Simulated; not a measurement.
# Core levels in a random alloy: AlRh (Al on 50 % of the Rh sites, one arrangement), part 2 of 3

What do XPS lines of AlRh (Al on 50 % of the Rh sites, one arrangement) look like, site by site?

DFT, LDA, plane-wave PAW, default files, scalar-relativistic.

So far: Starting point; Relaxation.

## 3. Valence states

The base run gives the projected DOS, from which the spectra are built.

File input.yaml:

```yaml
crystal:
  lattice:
    - [-3.9377997864, 3.9377997864, 3.9377997864]
    - [3.9377997864, -3.9377997864, 3.9377997864]
    - [3.9377997864, 3.9377997864, -3.9377997864]
  atoms:
    - { symbol: Rh, position: [-0.01248287, 0.2317084864, 0.7441913564] }
    - { symbol: Rh, position: [0.0026160602, 0.5052321205, 0.5026160602] }
    - { symbol: Al, position: [-0.0334640888, 0.6824255643, 0.2158896531] }
    - { symbol: Rh, position: [0.249760347, -0.0004793061, 0.749760347] }
    - { symbol: Al, position: [0.0107704426, 0.0439102704, 0.0107704426] }
    - { symbol: Al, position: [0.2302026667, 0.2666370456, 0.5364343789] }
    - { symbol: Rh, position: [0.2978184818, 0.5085473079, 0.2978184818] }
    - { symbol: Al, position: [0.492792173, 0.7620185109, 0.769226338] }
    - { symbol: Al, position: [0.2158896531, 0.6824255643, -0.0334640888] }
    - { symbol: Al, position: [0.5331398278, 0.0439102704, 0.5331398278] }
    - { symbol: Al, position: [0.5364343789, 0.2666370456, 0.2302026667] }
    - { symbol: Rh, position: [0.710728826, 0.5085473079, 0.710728826] }
    - { symbol: Rh, position: [0.5026160602, 0.5052321205, 0.0026160602] }
    - { symbol: Al, position: [0.769226338, 0.7620185109, 0.492792173] }
    - { symbol: Rh, position: [0.749760347, -0.0004793061, 0.249760347] }
    - { symbol: Rh, position: [0.7441913564, 0.2317084864, -0.01248287] }
kpoints:
  mp_grid: { grid: [6, 6, 6] }
scf:
  occupations: { method: fermi_dirac, width: 0.08 }
  n_extra_bands: 16
hamiltonian:
  xc: lda
  pseudopotentials: { kind: paw }
output:
  forces: true
  stress: true
  dos:
    projected: true
    de: 0.05
    e_range: [-30, 12]
    method: { smearing: { sigma: 0.1, scheme: gaussian } }
  eigenstates:
    kpoints:
      - [0.0, 0.0, 0.0]
      - [0.16666667, -0.16666667, 0.16666667]
      - [0.33333333, -0.33333333, 0.33333333]
      - [0.5, -0.5, 0.5]
      - [-0.33333333, 0.33333333, -0.33333333]
      - [-0.16666667, 0.16666667, -0.16666667]
      # [... 14 more points ...]
      - [-0.25, 0.25, 0.25]
      - [-0.125, 0.125, 0.125]
    e_range: [-9.0, 3.0]
    unfold: { supercell_matrix: [[3, -1, -1], [-1, 3, -1], [-1, -1, 3]] }
```

The run is started by

```sh
$ dft run input.yaml --threads 4 --pin off --max-ram 14336MiB --backend cpu --events-out ev --progress --plain --runs-dir out
```

Numbers of over 12 decimals in the logs are rounded to 6 here.

The log of the run:

```text
[...]
Crystal: 16 atoms, lattice volume = 244.242 Å³
Basis set: ecut = 420 eV, 4753 PW (Γ)
Bands: 96, of which v1, the nominal top of the filled ones, is band 80 counted from 1 (79 counted from 0)
Symmetry: 4 space group operations
[...]
k-points: 46 of 216 (time reversal used)
[...]
SCF iter   1: F=—  HF=-54341.726474 eV  |F-HF|=—  |Δ(HF+E_count)|=         —  Δρ=1.09e-2  dr2=2.85e-1  ethr=1.77e-3  ⟨swp⟩=6.2  Hψ=16826  notcnv=0  defer=30
[...]
SCF iter   7: F=-54341.681621 eV  HF=-54341.681621 eV  |F-HF|=6.04e-8  |Δ(HF+E_count)|=   1.72e-7  Δρ=4.53e-6  dr2=7.86e-8  ethr=6.25e-11  ⟨swp⟩=10.2  Hψ=18402  notcnv=0
SCF 1 converged in 7 iterations: F = -54341.681621 eV  dr2 = 7.86e-8
[...]
NSCF: frozen V_eff on 22 k-points
SCF converged after 7 iterations
Free energy (F): -54341.681621 eV
[...]
Internal energy: -54341.509073 eV  (E = F + TS)
E sigma→0 (E₀):  -54341.595347 eV
Entropy (-TS):   -0.172548 eV (-10.784 meV/atom)
Fermi energy:    13.603404 eV
[...]
--- Forces (eV/Å), atoms counted from 1 ---
  atom   1  Rh    -0.00004746     0.00000000    -0.01511908
  atom   2  Rh    -0.01721311     0.00000000    -0.01721311
  atom   3  Al     0.01699039     0.00000000    -0.00043698
  atom   4  Rh     0.01453057     0.00000000     0.01453057
  atom   5  Al     0.00198161    -0.00374427     0.00198161
  atom   6  Al     0.00570597     0.00000000    -0.02508463
  atom   7  Rh     0.00858166     0.01565843     0.00858166
  atom   8  Al     0.00516352     0.00000000    -0.00293991
  atom   9  Al    -0.00043698     0.00000000     0.01699039
  atom  10  Al     0.00198161     0.00374427     0.00198161
  atom  11  Al    -0.02508463     0.00000000     0.00570597
  atom  12  Rh     0.00858166    -0.01565843     0.00858166
  atom  13  Rh    -0.01721311     0.00000000    -0.01721311
  atom  14  Al    -0.00293991     0.00000000     0.00516352
  atom  15  Rh     0.01453057     0.00000000     0.01453057
  atom  16  Rh    -0.01511908     0.00000000    -0.00004746
  max |Σ_I F_I| component: 6.73e-6 eV/Å
--- Stress (GPa, compression-positive) ---
      -12.964132       0.000000      -1.273615
        0.000000     -22.395392       0.000000
       -1.273615      -0.000000     -12.964132
  P = ⅓ Tr σ = -16.1079 GPa (-161.079 kbar)
--- Band table (eV; the first three rows and the last of 46) ---
  k-point 0: bands = [... 76 lower, 13.0605, 13.2458, 13.3864, 13.4583, 13.4638, 13.5484, 13.6176, 13.9480, ... 12 higher]
  k-point 1: bands = [... 76 lower, 13.0414, 13.1540, 13.2070, 13.3882, 13.6648, 13.7714, 13.8859, 14.2025, ... 12 higher]
  k-point 2: bands = [... 76 lower, 13.0250, 13.1608, 13.2623, 13.3971, 13.7760, 14.1211, 14.2070, 14.3586, ... 12 higher]
  k-point 45: bands = [... 76 lower, 12.8559, 12.9282, 13.0784, 13.2640, 13.4122, 13.9859, 15.4378, 15.6527, ... 12 higher]
```

Wall time 47 s (4 threads of Arm Neoverse V2, shared host); peak memory 1.3 GiB.

Numbers from this step:

```yaml
free_energy: -54341.6816 eV
energy_at_zero_smearing: -54341.5953 eV
smearing_term_ts: 0.1725 eV
fermi_energy: 13.60 eV
pressure: -16.11 GPa
zero_of_energy: Fermi level
share_of_occupied_states_in_no_projected_shell: 0.009 of the occupied states in the window
dos_at_the_fermi_level: 7.343 states/eV/cell
```

A(k,E), total over k along the path and E. Zero: Fermi level.

Values in eV⁻¹, 12 rows by 16 columns, each cell a mean:
```
0.13 0.07 0.12 0.38 0.24 0.30 0.15 0.15 0.13 0.17 0.13 0.11 0.28 0.07 0.21 0.48
0.26 0.26 0.32 0.56 0.24 0.25 0.32 0.27 0.26 0.28 0.23 0.27 0.26 0.14 0.25 0.61
0.75 0.68 0.71 0.56 0.47 0.45 0.53 0.63 0.72 0.60 0.58 0.52 0.46 0.34 0.41 0.53
0.50 0.64 0.55 0.48 0.41 0.52 0.60 0.53 0.49 0.46 0.60 0.93 0.60 0.49 0.43 0.46
0.42 0.39 0.43 0.34 0.54 0.59 0.64 0.50 0.42 0.57 0.59 0.55 0.56 0.64 0.52 0.31
0.45 0.41 0.47 0.49 0.62 0.61 0.45 0.42 0.48 0.46 0.51 0.56 0.68 0.88 0.72 0.48
0.16 0.20 0.37 0.58 0.57 0.54 0.28 0.18 0.16 0.17 0.27 0.35 0.50 0.45 0.57 0.61
0.08 0.10 0.32 0.23 0.22 0.21 0.17 0.07 0.07 0.09 0.15 0.23 0.22 0.10 0.14 0.22
0.04 0.08 0.28 0.15 0.07 0.14 0.22 0.05 0.04 0.04 0.20 0.27 0.14 0.07 0.07 0.13
0.03 0.20 0.17 0.07 0.05 0.07 0.28 0.04 0.03 0.05 0.40 0.12 0.07 0.05 0.05 0.07
0.01 0.21 0.08 0.02 0.02 0.02 0.22 0.06 0.01 0.27 0.15 0.05 0.02 0.04 0.03 0.02
0.00 0.41 0.04 0.01 0.02 0.01 0.07 0.34 0.00 0.40 0.07 0.02 0.02 0.02 0.02 0.01
```
Columns: k along the path (Å⁻¹) from 0 to 7.16 (not evenly spaced); rows upwards: E (eV) from -8.7 to 1.34.

Peaks of A(k,E) at the labelled points: for each region the eleven nearest the zero at most, each over 6 % of that point's highest, less those above the energy where the solved bands run out; weight and spread sum the levels within three half widths or 0.3 eV, so near peaks share levels. Peaks of the spectral function, the first 40 of 51 rows:

| point | weight on | E (eV) | A (1/eV) | weight near the peak | rms spread of levels (eV) |
| --- | --- | --- | --- | --- | --- |
| Γ | total | -4.94 | 0.078 | 0.056 | 0.252 |
| Γ | total | -4 | 0.198 | 0.212 | 0.347 |
| Γ | total | -3 | 0.77 | 0.715 | 0.287 |
| Γ | total | -1.44 | 0.516 | 0.532 | 0.312 |
| Γ | total | -0.8 | 1.016 | 0.933 | 0.233 |
| Γ | total | 0.6 | 0.18 | 0.144 | 0.294 |
| X | total | -6.04 | 0.211 | 0.176 | 0.195 |
| X | total | -4.96 | 0.278 | 0.179 | 0.238 |
| X | total | -4.02 | 0.927 | 0.929 | 0.287 |
| X | total | -3.52 | 0.765 | 0.959 | 0.3 |
| X | total | -2.28 | 0.333 | 0.407 | 0.334 |
| X | total | -1.78 | 0.517 | 0.526 | 0.29 |
| X | total | -1.56 | 0.505 | 0.471 | 0.252 |
| X | total | -0.16 | 0.984 | 0.87 | 0.259 |
| X | total | 0.62 | 0.95 | 0.641 | 0.122 |
| U | total | -6.72 | 0.067 | 0.031 | 0.007 |
| U | total | -4.62 | 0.419 | 0.461 | 0.326 |
| U | total | -4.12 | 0.579 | 0.784 | 0.378 |
| U | total | -3.64 | 0.665 | 0.826 | 0.348 |
| U | total | -3.2 | 0.646 | 0.858 | 0.334 |
| U | total | -2.86 | 0.831 | 0.955 | 0.303 |
| U | total | -1.52 | 0.37 | 0.352 | 0.344 |
| U | total | -0.6 | 0.684 | 0.565 | 0.256 |
| U | total | 0.52 | 0.165 | 0.191 | 0.432 |
| U | total | 1.04 | 0.19 | 0.187 | 0.38 |
| K | total | -5.78 | 0.081 | 0.063 | 0.371 |
| K | total | -5.02 | 0.182 | 0.101 | 0.21 |
| K | total | -4.06 | 0.834 | 0.855 | 0.258 |
| K | total | -3.34 | 0.724 | 0.845 | 0.311 |
| K | total | -2.04 | 0.512 | 0.611 | 0.325 |
| K | total | -1.82 | 0.512 | 0.524 | 0.27 |
| K | total | -0.86 | 0.511 | 0.515 | 0.277 |
| K | total | 0.78 | 0.18 | 0.163 | 0.278 |
| L | total | -6.78 | 0.181 | 0.097 | 0.01 |
| L | total | -5.56 | 0.519 | 0.3 | 0.002 |
| L | total | -4.9 | 0.285 | 0.123 | 0 |
| L | total | -4.06 | 0.437 | 0.386 | 0.26 |
| L | total | -2.9 | 0.73 | 0.63 | 0.237 |
| L | total | -1.38 | 1.423 | 1.397 | 0.247 |
| L | total | -0.26 | 0.313 | 0.254 | 0.244 |

The DOS has structure finer than the step of the table below, so its rows give means over 0.5 eV, whole bins alone (the curve runs from -11.2 to 3.77 eV). Peaks (eV: height): total -4.03: 17.2, -3.52: 20.7, -3.12: 23.2, -0.53: 19.9; Rh 4d -3.52: 16.2, -3.12: 18.5, -0.53: 17.1; Al 3p -4.12: 3.36, -3.52: 3.28, -2.83: 3.62, 1.77: 3.31; Al 3s -7.12: 1.73, -6.33: 1.89, -5.62: 2.10, 3.27: 1.82; Rh 5s -8.53: 0.727, -7.83: 0.732, -4.62: 0.827, -4.12: 0.896.

* holds the states left over by the projection beside any projected weight of its own. The DOS by E, zero at the Fermi level; means over each step; values in states/eV/cell:

| E (eV) | total | Rh 4d | Al 3p | Al 3s | Rh 5s | Rh 5p* |
| --- | --- | --- | --- | --- | --- | --- |
| -10.0 | 8.9e-5 | 0 | 0 | 3.9e-5 | 4.9e-5 | 0 |
| -9.5 | 0.290 | 0.00275 | 0.0180 | 0.124 | 0.144 | 7.1e-4 |
| -9.0 | 1.14 | 0.0148 | 0.178 | 0.472 | 0.468 | 0.00598 |
| -8.5 | 1.87 | 0.0428 | 0.466 | 0.764 | 0.579 | 0.0170 |
| -8.0 | 2.26 | 0.0989 | 0.707 | 0.905 | 0.519 | 0.0265 |
| -7.5 | 2.89 | 0.217 | 0.980 | 1.17 | 0.482 | 0.0400 |
| -7.0 | 3.30 | 0.402 | 1.15 | 1.30 | 0.405 | 0.0497 |
| -6.5 | 4.47 | 0.881 | 1.51 | 1.56 | 0.456 | 0.0621 |
| -6.0 | 5.06 | 1.53 | 1.48 | 1.64 | 0.354 | 0.0608 |
| -5.5 | 6.69 | 2.81 | 1.64 | 1.77 | 0.396 | 0.0677 |
| -5.0 | 5.14 | 2.39 | 1.37 | 0.861 | 0.465 | 0.0521 |
| -4.5 | 9.50 | 5.48 | 2.58 | 0.631 | 0.719 | 0.0862 |
| -4.0 | 15.6 | 11.2 | 3.13 | 0.450 | 0.723 | 0.136 |
| -3.5 | 17.7 | 13.8 | 2.89 | 0.427 | 0.448 | 0.192 |
| -3.0 | 22.2 | 17.7 | 3.42 | 0.394 | 0.418 | 0.293 |
| -2.5 | 19.0 | 15.4 | 2.77 | 0.323 | 0.264 | 0.295 |
| -2.0 | 17.0 | 14.1 | 2.10 | 0.305 | 0.252 | 0.262 |
| -1.5 | 18.2 | 15.5 | 1.76 | 0.335 | 0.309 | 0.249 |
| -1.0 | 18.4 | 15.7 | 1.73 | 0.443 | 0.261 | 0.256 |
| -0.5 | 17.1 | 14.5 | 1.67 | 0.451 | 0.277 | 0.251 |
| 0.0 | 8.33 | 5.93 | 1.62 | 0.356 | 0.216 | 0.210 |
| 0.5 | 7.11 | 3.96 | 2.17 | 0.441 | 0.293 | 0.249 |
| 1.0 | 5.93 | 2.70 | 2.24 | 0.441 | 0.274 | 0.279 |
| 1.5 | 6.04 | 2.39 | 2.37 | 0.621 | 0.334 | 0.318 |
| 2.0 | 6.88 | 2.32 | 2.70 | 1.07 | 0.385 | 0.398 |
| 2.5 | 4.43 | 1.06 | 1.91 | 0.849 | 0.278 | 0.328 |
| 3.0 | 6.15 | 1.22 | 2.36 | 1.46 | 0.573 | 0.539 |
| 3.5 | 6.20 | 1.09 | 2.20 | 1.72 | 0.638 | 0.558 |

Sums over each group's atoms; a table of it gives point samples, which can step over narrow peaks. DOS of the group against E, zero at the Fermi level; 7 of 16 lines; values in states/eV:

| E (eV) | Rh1: Rh 4d | Rh4: Rh 4d | Rh7: Rh 4d | Rh2: Rh 4d | Al8: Al 3p | Al3: Al 3p | Al5: Al 3p |
| --- | --- | --- | --- | --- | --- | --- | --- |
| -10 | 0 | 0 | 0 | 0 | 0 | 0 | 0 |
| -9 | 0.00460 | 0.00219 | 0.00156 | 0.00590 | 0.0412 | 0.0439 | 0.0445 |
| -8 | 0.0263 | 0.0163 | 0.0170 | 0.0239 | 0.173 | 0.135 | 0.165 |
| -7 | 0.0859 | 0.0931 | 0.101 | 0.0991 | 0.345 | 0.255 | 0.236 |
| -6 | 0.447 | 0.319 | 0.335 | 0.386 | 0.483 | 0.313 | 0.321 |
| -5 | 0.638 | 0.513 | 0.495 | 0.556 | 0.349 | 0.253 | 0.300 |
| -4 | 3.99 | 2.94 | 2.20 | 2.84 | 0.750 | 0.746 | 0.842 |
| -3 | 4.79 | 4.31 | 4.96 | 3.80 | 0.703 | 1.06 | 0.884 |
| -2 | 2.86 | 2.67 | 5.03 | 3.11 | 0.589 | 0.524 | 0.478 |
| -1 | 2.91 | 3.86 | 4.09 | 4.75 | 0.372 | 0.487 | 0.446 |
| 0 | 1.92 | 1.37 | 0.945 | 1.27 | 0.370 | 0.422 | 0.419 |
| 1 | 0.708 | 0.777 | 0.751 | 0.588 | 0.566 | 0.527 | 0.728 |
| 2 | 0.306 | 0.743 | 0.531 | 0.686 | 0.648 | 0.690 | 0.656 |
| 3 | 0.199 | 0.293 | 0.324 | 0.296 | 0.389 | 0.551 | 0.671 |

This run's widths, added to any smearing of the DOS itself: Gaussian 0.1 eV, Lorentzian 0.05 eV plus 0.05 an eV of depth. Table of intensity by binding energy, zero at the Fermi level; values in % of the maximum within 13 eV:

| binding energy (eV) | 21.2 eV | 100 eV | 1486.7 eV | 2984.3 eV | 8047.8 eV |
| --- | --- | --- | --- | --- | --- |
| -1.0 | 1.14 | 1.20 | 1.15 | 1.16 | 1.20 |
| -0.5 | 2.00 | 2.03 | 2.01 | 2.02 | 2.07 |
| 0.0 | 20.2 | 21.6 | 20.4 | 20.5 | 21.0 |
| 0.5 | 92.8 | 84.3 | 92.8 | 92.8 | 92.4 |
| 1.0 | 92.4 | 83.3 | 92.3 | 92.2 | 91.4 |
| 1.5 | 90.2 | 81.0 | 90.1 | 90.0 | 89.5 |
| 2.0 | 82.9 | 78.3 | 82.8 | 82.7 | 82.1 |
| 2.5 | 90.0 | 88.0 | 90.0 | 89.8 | 89.1 |
| 3.0 | 99.3 | 99.6 | 99.3 | 99.4 | 99.7 |
| 3.5 | 80.7 | 84.4 | 81.0 | 81.3 | 83.1 |
| 4.0 | 63.4 | 73.7 | 64.1 | 64.9 | 69.7 |
| 4.5 | 34.0 | 50.7 | 35.1 | 36.4 | 43.0 |
| 5.0 | 17.9 | 34.7 | 19.2 | 20.5 | 27.0 |
| 5.5 | 17.1 | 41.0 | 19.0 | 20.8 | 28.8 |
| 6.0 | 10.8 | 35.1 | 12.8 | 14.5 | 22.4 |
| 6.5 | 6.83 | 30.9 | 8.77 | 10.6 | 18.8 |
| 7.0 | 4.09 | 25.0 | 5.83 | 7.46 | 15.1 |
| 7.5 | 2.71 | 21.4 | 4.36 | 5.96 | 13.7 |
| 8.0 | 1.72 | 16.3 | 3.12 | 4.54 | 11.6 |
| 8.5 | 1.16 | 12.6 | 2.41 | 3.72 | 10.4 |
| 9.0 | 0.771 | 8.05 | 1.67 | 2.64 | 7.71 |
| 9.5 | 0.482 | 3.62 | 0.884 | 1.32 | 3.63 |
| 10.0 | 0.331 | 1.51 | 0.466 | 0.610 | 1.35 |
| 10.5 | 0.264 | 0.933 | 0.336 | 0.410 | 0.790 |
| 11.0 | 0.221 | 0.674 | 0.267 | 0.316 | 0.559 |

Maxima picked by a test of local sharpness, so broad peaks and shoulders can be missing; peaks within 0.45 eV of a curve's cut are left out. Valence peaks, by row:

| photon energy (eV) | binding energy (eV) | height (% of the maximum within 13 eV) | main shell | its share (%) |
| --- | --- | --- | --- | --- |
| 21.2 | 5.4 | 17.49 | Rh 4d | 94.82 |
| 21.2 | 2.9 | 100 | Rh 4d | 99.31 |
| 21.2 | 1.65 | 93.41 | Rh 4d | 99.49 |
| 21.2 | 1.15 | 92.81 | Rh 4d | 99.46 |
| 21.2 | 0.55 | 95.84 | Rh 4d | 99.46 |
| 100 | 5.55 | 41.24 | Al 3s | 41.47 |
| 100 | 2.9 | 100 | Rh 4d | 70.26 |
| 100 | 1.7 | 84.73 | Rh 4d | 77.46 |
| 100 | 1.2 | 83.94 | Rh 4d | 77.69 |
| 100 | 0.55 | 86.48 | Rh 4d | 77.98 |
| 1487 | 5.4 | 19.35 | Rh 4d | 84.89 |
| 1487 | 2.9 | 100 | Rh 4d | 98.4 |
| 1487 | 1.65 | 93.3 | Rh 4d | 98.69 |
| 1487 | 1.15 | 92.77 | Rh 4d | 98.6 |
| 1487 | 0.55 | 95.83 | Rh 4d | 98.56 |
| 2984 | 5.45 | 21.05 | Rh 4d | 76.67 |
| 2984 | 2.9 | 100 | Rh 4d | 97.48 |
| 2984 | 1.65 | 93.22 | Rh 4d | 97.85 |
| 2984 | 1.15 | 92.73 | Rh 4d | 97.71 |
| 2984 | 0.55 | 95.81 | Rh 4d | 97.66 |
| 8048 | 5.45 | 28.88 | Rh 4d | 52.89 |
| 8048 | 2.95 | 100 | Rh 4d | 92.05 |
| 8048 | 1.65 | 92.55 | Rh 4d | 93.26 |
| 8048 | 1.2 | 92.13 | Rh 4d | 92.94 |
| 8048 | 0.55 | 95.24 | Rh 4d | 92.96 |

Shapes are the site's partial DOS without matrix elements, which overweights lines from ligand s bands. Table of intensity by emission energy less the core level's binding energy, zero at the Fermi level; read off at these points; values in % of the unpolarised maximum:

| emission energy less the core level's binding energy (eV) | Rh L-beta2 | Al K-beta | Al K-beta, E along x | Al K-beta, E along y | Al K-beta, E along z | Al L2,3 |
| --- | --- | --- | --- | --- | --- | --- |
| -11.0 | 3.51 | 1.83 | 1.92 | 1.65 | 1.92 | 1.57 |
| -10.0 | 4.67 | 3.43 | 3.64 | 3.01 | 3.64 | 4.59 |
| -9.0 | 6.58 | 10.2 | 11.0 | 8.77 | 11.0 | 28.0 |
| -8.0 | 9.96 | 24.3 | 26.4 | 20.1 | 26.4 | 54.0 |
| -7.0 | 16.1 | 39.0 | 43.9 | 29.2 | 43.9 | 77.6 |
| -6.0 | 27.1 | 50.7 | 55.2 | 41.8 | 55.2 | 97.6 |
| -5.0 | 45.4 | 60.8 | 60.7 | 61.0 | 60.7 | 60.8 |
| -4.0 | 73.0 | 92.6 | 88.0 | 102 | 88.0 | 31.5 |
| -3.1 | 93.8 | 99.8 | 94.2 | 111 | 94.2 | 26.2 |
| -3.0 | 95.3 | 99.9 | 93.9 | 112 | 93.9 | 25.5 |
| -2.2 | 100.0 | 80.5 | 72.8 | 95.9 | 72.8 | 20.3 |
| -2.0 | 99.7 | 74.6 | 67.2 | 89.4 | 67.2 | 20.3 |
| -1.0 | 88.6 | 58.8 | 57.1 | 61.7 | 57.1 | 27.6 |
| 0.0 | 55.4 | 27.1 | 25.8 | 25.6 | 25.8 | 10.6 |
| 1.0 | 26.5 | 4.63 | 4.43 | 4.73 | 4.43 | 0.511 |

Sums over each group's atoms; left-over states aren't shared out by site. Site centres, by row:

| group | element | shell | occupied states | centre of occupied part (eV) | centre up to the window's top (eV) |
| --- | --- | --- | --- | --- | --- |
| Rh1 | Rh | 5s | 1.029 | -5.357 | -3.489 |
| Rh1 | Rh | 4d | 16.87 | -2.57 | -2.163 |
| Rh2 | Rh | 5s | 1.021 | -5.179 | -3.443 |
| Rh2 | Rh | 4d | 16.89 | -2.35 | -1.921 |
| Al3 | Al | 3s | 1.841 | -5.468 | -2.725 |
| Al3 | Al | 3p | 4.038 | -3.661 | -1.654 |
| Rh4 | Rh | 5s | 1.007 | -5.014 | -2.788 |
| Rh4 | Rh | 4d | 16.78 | -2.434 | -1.959 |
| Al5 | Al | 3s | 1.859 | -5.421 | -2.754 |
| Al5 | Al | 3p | 3.915 | -3.785 | -1.604 |
| Al6 | Al | 3s | 1.813 | -5.608 | -2.917 |
| Al6 | Al | 3p | 3.963 | -3.798 | -1.744 |
| Rh7 | Rh | 5s | 0.9561 | -5.219 | -2.764 |
| Rh7 | Rh | 4d | 16.88 | -2.484 | -2.017 |
| Al8 | Al | 3s | 1.72 | -5.911 | -3.212 |
| Al8 | Al | 3p | 4.148 | -3.962 | -2.095 |

Shapes are the site's partial DOS without matrix elements, which overweights lines from ligand s bands. Emission peaks, by row:

| line | energy (eV) | height (%) |
| --- | --- | --- |
| Rh L-beta2 | -2.2 | 100 |
| Al K-beta | -3.05 | 100 |
| Al K-beta, E along x | -3.1 | 94.33 |
| Al K-beta, E along y | -2.9 | 112.4 |
| Al K-beta, E along z | -3.1 | 94.33 |
| Al L2,3 | -5.75 | 100 |
| Al L2,3 | -0.7 | 29.21 |

Table of broadened DOS, unweighted empty DOS by E, zero at the Fermi level; read off at these points:

E (eV), broadened DOS, unweighted empty DOS (states/eV/cell) and a bar:
```
    -0.93       0.00 
    -0.72       0.00 
    -0.53       0.07 
    -0.33       0.56 ##
    -0.12       2.35 ##########
    -0.03       3.74 ################
     0.07       5.15 ######################
     0.28       6.86 #############################
     0.38       7.06 ##############################
     0.47       7.02 ##############################
     0.68       6.64 ############################
     0.88       6.18 ##########################
     1.07       5.94 #########################
     1.18       5.84 #########################
     1.38       5.82 #########################
     1.57       6.44 ###########################
     1.77       7.08 ##############################
     1.98       6.76 #############################
     2.17       5.77 ########################
     2.38       4.88 #####################
     2.58       4.83 ####################
     2.77       5.49 #######################
     2.98       5.97 #########################
     3.17       6.19 ##########################
```

Recipe: projected DOS times atomic cross section and asymmetry factor (unpolarised light, 90° from the beam), occupied states only, Fermi edge at 300 K, a Lorentzian width of 0.05 eV growing by 0.05 eV per eV of binding energy, and a resolution of 0.1 eV. Curves are cut 10 eV under the photon energy, above any shell that the free atom's threshold puts out of reach, or at the lower edge of the window: 11.2 eV at 21.2 eV, 11.2 eV at 100 eV, 11.2 eV at 1486.7 eV, 11.2 eV at 2984.3 eV and 11.2 eV at 8047.8 eV. A star in tables and legends marks shells that hold the states left over by the projection (0.9 % of the filled ones), a stand-in for orbitals that the files don't project on. Matrix elements of the solid and inelastic losses aren't modelled, nor non-dipole terms, which matter above 3 keV.

Share of each shell in the spectrum's area (%), by photon energy:

| shell | 21.2 eV | 100 eV | 1486.7 eV | 2984.3 eV | 8047.8 eV |
| --- | --- | --- | --- | --- | --- |
| Rh 5s | 0.0 | 2.5 | 1.1 | 2.5 | 10.5 |
| Rh 4d | 98.6 | 57.6 | 95.6 | 92.8 | 80.2 |
| Al 3s | 0.8 | 15.6 | 2.6 | 4.1 | 8.6 |
| Al 3p | 0.5 | 24.2 | 0.6 | 0.4 | 0.3 |

(Continued in part 3 of 3.)

[Logs are printed without paths, hosts, clocks, repeated set-up lines and the standing remarks that a program may print on its own settings, such as how far it seeks lower states.]

[Hosts, paths, dates, database ids (printed as entryN), source tags and the programs' standing remarks are cut or masked in the printed files.]

[Maps of the electrostatic potential energy from the program leave out the sawtooth potential of an applied field or a dipole correction, so their vacuum need not be flat; work functions include it.]
